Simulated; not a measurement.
Computed results, one entry a study.

## Work function of Fe(110): what the settings cost and change

The cell holds 7 atoms: 7 Fe. Its edges and angles: a = 2.485 Å, b = 2.485 Å, c = 30.176 Å, α = 90.0°, β = 90.0°, γ = 70.5°. Vacuum lies along c.

- method: plane-wave DFT, PBE, built-in PAW (and 7 further levels or steps)
- program: unnamed code
- settings of one run: metal Fe, face 110, setting PBE, built-in PAW (420 eV), starting moments 2.5 2.5 2.5 2.5 2.5 2.5 2.5 μB
- cost: 10 runs, 55 min in all on 4 threads of Intel Xeon Platinum 8488C (Sapphire Rapids), shared host (the runs of this entry)
- notes: The program’s warnings: xc potential rough in thin density. The ladder’s slabs use the tabulated experimental lattice constant (two decimals; a low-temperature value for the alkali metals).
- work function, PBE, built-in PAW (420 eV): 4.738 eV
- work function, LDA, built-in PAW (420 eV): 5.083 eV
- work function, RPBE, built-in PAW (420 eV): 4.574 eV
- work function, r2SCAN, built-in PAW (500 eV): 4.846 eV
- work function, PBE, all layers relaxed: 4.722 eV

PBE on the default files gives 4.74 eV, and the settings tried spread the value from 4.57 to 5.08 eV. At one geometry LDA lies 0.34 eV above PBE.

[Hosts, paths, dates, database ids (printed as entryN), source tags and the programs' standing remarks are cut or masked in the printed files.]

[Maps of the electrostatic potential energy from the program leave out the sawtooth potential of an applied field or a dipole correction, so their vacuum need not be flat; planar profiles and work functions include it.]
